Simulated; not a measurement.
# Charge state +1 of Si_Ga in GaN (F-43m), part 2 of 2

Aim: the structure, spin and electronic states of Si_Ga in GaN (F-43m) with charge +1. The model is a cell of 54 host atoms with 1 Ga taken out and 1 Si put in.

Plane-wave PAW DFT, r2SCAN; relaxation and single points of a defect supercell at fixed charge in a uniform background.

So far: The starting structure; Geometry, r2SCAN.

### Step 3. Levels and charges at this geometry

Level of this step: plane-wave PAW DFT, r2SCAN; single point of a charged defect supercell on the structure relaxed with r2SCAN; PAW set soft_1.

This run also reports how far each state near the gap is spread.

Input file qp1.point/input.yaml:

```yaml
crystal:
  checkpoint: "../qp1.relax.run"
  host: checkpoint
total_charge: 1
basis:
  ecutwfc: 500
  xc_grid: 2
hamiltonian:
  xc: r2scan
  pseudopotentials: { kind: paw, paw: { folder: soft_1 } }
kpoints:
  mp_grid: { grid: [2, 2, 2], shift: [0.5, 0.5, 0.5] }
scf:
  occupations: { method: fixed }
  max_iter: 60
output:
  forces: true
  eigenvalues: true
  charged_corrections:
    epsilon: 6.0
    static_epsilon: 10.56
    defect_position: [0.333333, 0.666667, 0.666667]
  eigenstates: { localisation: true }
  populations: true
  band_densities: [{ bands: [v1, v1] }, { bands: [c1, c1] }]
  write_density: true
  write_potential: true
  volumetric_format: npy
checkpoint:
  read: "../qp1.relax.run"
  write: "../qp1.point.run"
  compress: false
  write_wavefunctions: false
  write_every: 100000
```

Command:

```console
$ dft run input.yaml --threads 4 --pin off --max-ram 15073MiB --backend cpu --events-out ev --progress --plain --runs-dir out
```

Numbers of over 12 decimals in the logs are rounded to 6 here.

The log of the run:

```text
[...]
Warning: the atoms were moved onto the symmetric positions of the space group found under crystal.symmetry.tolerance 1.0e-5 (fractional; [...]
Warning: at least one further symmetry operation maps every atom of the structure, as the run holds it, onto an atom to within 2.56e-5 (fractional), and is not used: no operation is sought that the atoms, as the run holds them, miss by more than 2.00e-5, [...]
Warning: checkpoint.read: the run can stay near the saved state's solution: 32 site(s) moved relative to the saved geometry (max |Δs| = 3.528e-6 fractional); [...]
crystal.checkpoint: the structure is that of <dir>, a `relax` run, at its step 5: its result, under r2scan at a charge of 1 e; 54 atoms read, 0 with a starting moment; crystal.structure_sha256 for this input is
[...]
Crystal: 54 atoms, lattice volume = 614.353 Å³
Basis set: ecut = 500 eV, 15593 PW (Γ), exchange–correlation on 144×144×144 points (8 copies of the dense FFT grid, shifted against one another)
Bands: 292, of which v1, the nominal top of the filled ones, is band 238 counted from 1 (237 counted from 0)
Symmetry: 2 space group operations
[...]
k-points: 3 of 8 (time reversal used)
[...]
SCF iter   1: F=—  HF=-109623.244950 eV  |F-HF|=—  |Δ(HF+E_count)|=         —  Δρ=6.89e-7  dr2=3.16e-9  dr2_τ=1.46e-7  ethr=8.69e-8  ⟨swp⟩=4.0  Hψ=5139  notcnv=0  defer=154
eigensolver tolerance schedule: the retry pair's looser diagonalisation over-reported the residual by 131092.63 of it (diagonalisation noise at an unbounded share of the residual, at the tolerance the schedule requests for it); [...]
[...]
SCF iter   2: F=—  HF=-109623.244712 eV  |F-HF|=—  |Δ(HF+E_count)|=   2.37e-4  Δρ=5.39e-7  dr2=1.60e-9  dr2_τ=9.78e-11  ethr=1.00e-12  ⟨swp⟩=13.7  Hψ=7280  notcnv=0
SCF iter   3: F=-109623.244712 eV  HF=-109623.244712 eV  |F-HF|=1.46e-10  |Δ(HF+E_count)|=  5.82e-11  Δρ=2.62e-7  dr2=4.35e-10  dr2_τ=1.81e-11  ethr=1.00e-12  ⟨swp⟩=5.0  Hψ=4283  notcnv=0
SCF 1 converged in 3 iterations: F = -109623.244712 eV  dr2 = 4.35e-10
[...]
SCF converged after 3 iterations
Free energy (F): -109623.244712 eV
[...]
Internal energy: -109623.244712 eV  (E = F + TS)
E sigma→0 (E₀):  -109623.244712 eV
Fermi energy:    9.260102 eV
[...]
--- Forces (eV/Å), atoms counted from 1 ---
  atom   1  Ga    -0.00008750    -0.00014153     0.00006634
  atom   2  N      0.00006592    -0.00004804    -0.00004213
  [... 2 atoms left out ...]
  atom   5  Ga    -0.00014867    -0.00017316     0.00018237
  [... 12 atoms left out ...]
  atom  18  N     -0.00080564    -0.00101943     0.00034060
  [... 2 atoms left out ...]
  atom  21  Ga     0.00000879    -0.00041607     0.00026481
  [... 1 atom left out ...]
  atom  23  Ga     0.00007015    -0.00040878     0.00013205
  [... 6 atoms left out ...]
  atom  30  N     -0.00101943    -0.00080564     0.00034060
  [... 2 atoms left out ...]
  atom  33  Ga    -0.00050211    -0.00050211     0.00007434
  atom  34  N      0.00072732     0.00072732    -0.00200646
  atom  35  Si     0.00062229     0.00062229    -0.00085033
  atom  36  N      0.00082606     0.00082606     0.00156641
  [... 14 atoms left out ...]
  atom  51  Ga    -0.00041607     0.00000879     0.00026481
  [... 3 atoms left out ...]
  max |Σ_I F_I| component: 2.33e-3 eV/Å
--- Charged-cell corrections in eV (Makov–Payne, q = +1.000 e, ε = 6.000 of the electrons, 10.560 with the ions) ---
[...]
E_corr1          = +0.407697  (monopole, q²α_M/2εL)
  F Makov-Payne    = n/a  (the rows are of the electrons' constant alone; dft place-levels tells what screens the charge)
[...]
--- Band table (eV) ---
[...]
[... further k-points left out ...]
--- Löwdin populations: 54 sites ---
  site symbol       q [e]
     0     Ga     12.1509
     1      N      5.7977
  [... 2 atoms left out ...]
     4     Ga     12.1535
  [... 12 atoms left out ...]
    17      N      5.8079
  [... 2 atoms left out ...]
    20     Ga     12.1535
  [... 1 atom left out ...]
    22     Ga     12.1536
  [... 6 atoms left out ...]
    29      N      5.8079
  [... 2 atoms left out ...]
    32     Ga     12.1534
    33      N      5.8079
    34     Si      2.6262
    35      N      5.8079
  [... 14 atoms left out ...]
    50     Ga     12.1535
  [... 3 atoms left out ...]
  spilling = 0.001837 (of n_electrons = 476.000000)
--- Band densities, each state counted as filled ---
  window                                       electrons  max residual (eV)  cut levels
  bands: [v1, v1]                               2.000000             1.7e-9           1
  bands: [c1, c1]                               2.000000             9.1e-5           0
```

Wall time 67 s (4 threads of Arm Neoverse V1, shared host); peak memory 3.3 GiB.

States next to the filling edge at the first k-point, on the run's own zero (eigenstates.tsv). The participation number counts the atoms that a state is spread over, of 54; bands count from 0.

```tsv
spin	band	energy (eV)	occupation	participation	largest share on	share
both	232	8.579	2.00	28.2	N38	0.08
both	233	8.607	2.00	31.0	N6	0.05
both	234	8.803	2.00	34.5	N38	0.05
both	235	8.803	2.00	34.5	N42	0.05
both	236	9.260	2.00	31.5	N2	0.05
both	237	9.260	2.00	31.5	N40	0.05
both	238	12.150	0.00	53.0	N20	0.02
both	239	13.792	0.00	46.4	Si35	0.04
both	240	13.871	0.00	45.2	Si35	0.05
both	241	13.871	0.00	45.2	Si35	0.05
both	242	14.011	0.00	52.0	Ga23	0.03
```

Under r2SCAN at the first k-point of a 2×2×2 shifted mesh, the highest filled state is spread over 32 of 54 atoms, and the lowest empty one, 2.89 eV above it, is spread over 53 of 54 atoms.

Valence electrons by atom (Löwdin), nearest atoms first, with the excess over far atoms of the same element, which can also hold differences between inequivalent host sites (the log counts sites from 0):

```tsv
atom	distance from the centre (Å)	electrons	excess
Si35	0.00	2.626	-
N34	1.79	5.808	0.014
N18	1.79	5.808	0.014
N36	1.79	5.808	0.014
N30	1.79	5.808	0.014
Ga21	3.17	12.153	0.001
Ga5	3.18	12.154	0.001
Ga23	3.18	12.154	0.001
```

Smooth density of the highest filled band in the ac plane at fractional y = 0.667, through the centre, with atoms of Ga and Si within 0.45 Å of it.

Ten steps, logarithmic in the rise over the least value, from '_' (0.00 × 1e-2 Å⁻³) to '@' (2.22 × 1e-2 Å⁻³), each cell a mean:
```
##**--..::----::++##**--__::----::++%%##==....::::..==
..::::..__....____::::::..__......::--====::__________
::====--::..__..::--==--::______..--++****++--..____..
--++##**++--..::--++****==::____..--**%%%%##++--..__..
::++##%%##++--::--++**####++::..__..==##@@@@##++::____
__::++%%%%**==::::--++##%%##==::::::..==##@@%%**==::::
==__::==**++==--....::==**##++----**==..==**##**====**
%%==__..------::..__..::==++==----%%%%==..--++++==--%%
%%**--____......__....::::----::..++%%**::__::--::..==
--==--::________..----::::::..__..::--==--::..____....
++****++--..____..--++++==::..__..--++****++--..__..--
**##%%##++--..__..--++##**++::....--**%%%%%%**--....--
==##@@@@%%++--..__..++##%%##++::__..==##@@@@%%**--__..
..++%%@@@@##++--::__::++%%%%**--::....==##@@@@##==::::
==..==##%%##++==**--__::++**++----**==..==##%%##++==**
@@++..--++**====%%%%++....----::--##%%==..--++++====%%
%%##--__::----..==##**--____..____==##**::..::--::..++
--==--..__....__..::----..______....::--::......____..
++**++==--..__..--==++++==::____..::==++++==--..__..--
++##%%##**--....--++######++--..__::++##%%##**--....--
==##@@@@%%**--....==##%%@@%%++--..__--##@@@@%%**--....
..++##@@@@##++::....==##@@@@##++--::..==##@@@@##==::..
--..==##%%##++==++--__==##%%##++++##==__--**####++==++
%%++..--++**++==%%%%++..--++**++==%%@@++..::==++==--##
```
Columns run along a (9.5 Å), rows up along c (9.5 Å). Atoms in or near the plane, at fractional coordinates: Ga at (0.00, 0.00), Ga at (0.00, 0.33), Ga at (0.00, 0.67), Ga at (0.33, 0.00), Ga at (0.33, 0.34), Si at (0.33, 0.67), Ga at (0.67, 0.00), Ga at (0.67, 0.34), Ga at (0.67, 0.67).

Smooth density of the lowest empty band in the ac plane at fractional y = 0.667, through the centre, with atoms of Ga and Si within 0.45 Å of it.

Ten even steps from '0' (-1.58 × 1e-2 Å⁻³) to '9' (1.11 × 1e-2 Å⁻³), each cell a mean:
```
357766676258876776357766787
777766677778887777667777788
666666666666777776666677777
666666766666667876667667777
668976777679866787668866787
767987677668976788767986788
766677677766776676766676676
066666666677666672067666672
257766677677766676257766676
677776677677776677667777777
666666666666666666666667776
666666666677766666666666776
668866676679976676668866676
667876677667976677667876677
666666676666666676666666666
166666662067666672066666663
357766676358877787357766676
667777777778887788777777777
666667776666677777666667766
666666776666667776666666776
667866777668866777668976676
667876677667986677667986677
666666666766676666666676676
066666662067666663166666672
```
Columns run along a (9.5 Å), rows up along c (9.5 Å). Atoms in or near the plane, at fractional coordinates: Ga at (0.00, 0.00), Ga at (0.00, 0.33), Ga at (0.00, 0.67), Ga at (0.33, 0.00), Ga at (0.33, 0.34), Si at (0.33, 0.67), Ga at (0.67, 0.00), Ga at (0.67, 0.34), Ga at (0.67, 0.67).

Electrostatic potential energy in the ac plane at fractional y = 0.667, through the centre, with atoms of Ga and Si within 0.45 Å of it. With pseudopotentials it is smooth inside the atoms' cores, unlike the true potential.

Values in eV, 13 rows by 16 columns, each cell a mean:
```
32  8  8 11  6 29 18  4 11  6 20 29  3 11  9 11
 6  5 10 12 11  7  4  8 11 11  9  5  6 11 12 10
 9  2  1  8  4  7  1  2 10  5  7  9  0  9  7  5
17  5  2  2 -9 -7 -2  1  7  7 29 10  6  8  3 26
45  9  9  9 -5 -4 -8  5 11  5 36 37  4 11  6 23
 7  3  9 12  9  0 -3  5 11 11  6  7  4 11 12  7
10  4  9 10  9 10  0  1 11  9 10  9  4 11 10  9
 8  4  4  4 10 12  5  2  7  4 15  6  2  7  3 14
44  7 10  7 20 48 16  7 10  7 44 33  5 11  5 34
17  5  8 12  6 13 10  5 11  9  8 15  2 11 11  6
 9  6 10 11 11 10  7  9 12 11 11  8  7 11 11 11
 6  2  3  6  4  6  5  0  8  3  6  7 -1  7  4  6
34  5 10  5 24 40  9  8  9  9 43 21  6 10  4 36
```
Columns run along a (9.5 Å; values clipped at the 3rd and 97th percentile), rows up along c (9.5 Å). Atoms in or near the plane, at fractional coordinates: Ga at (0.00, 0.00), Ga at (0.00, 0.33), Ga at (0.00, 0.67), Ga at (0.33, 0.00), Ga at (0.33, 0.34), Si at (0.33, 0.67), Ga at (0.67, 0.00), Ga at (0.67, 0.34), Ga at (0.67, 0.67).

### Step 4. What came out

```
charge                                                                 : +1
total moment                                                           : none, the run has no spin polarisation
energy gained in the first finished relaxation of this state as set up : 2.27 eV, from the randomly displaced start
largest displacement from the ideal sites                              : 0.16 Å
neighbours of Si35                                                     : N 1.79, N 1.79, N 1.79, N 1.79, Ga 3.18, Ga 3.18, Ga 3.18, Ga 3.18, Ga 3.18, Ga 3.18, Ga 3.18, Ga 3.18, Ga 3.18, Ga 3.18 Å
move of Si35 off its site                                              : 0.00 Å
highest filled state at the first k-point                              : spread over 32 of 54 atoms
lowest empty state at the first k-point                                : 2.89 eV above it, spread over 53 of 54 atoms
```

In words: At charge +1 the cell relaxes by 2.27 eV from its start (a figure that depends in part on that start) in its first finished relaxation; after the last one (r2SCAN) atoms stand up to 0.16 Å from the ideal sites; at the first k-point the highest filled state is spread over 32 of 54 atoms and the lowest empty one lies 2.89 eV above it. The energy fell by 2.270 eV from the randomly displaced start; against the sites as typed, N36 ends farthest off, by 0.16 Å, once the mean shift is taken out. Limits: r2SCAN makes the gap too small and tends to spread out bound carriers.

[Logs are printed without paths, hosts, clocks, repeated set-up lines and the standing remarks that a program may print on its own settings, such as how far it seeks lower states.]

[Hosts, paths, dates, database ids (printed as entryN), source tags and the programs' standing remarks are cut or masked in the printed files.]

[A defect's name tells the site on which it was built; relaxed atoms can leave that site.]

[For some hosts the program warned that the k-mesh of the response run may be too coarse for force constants and the static dielectric constant; such warnings are not shown here.]
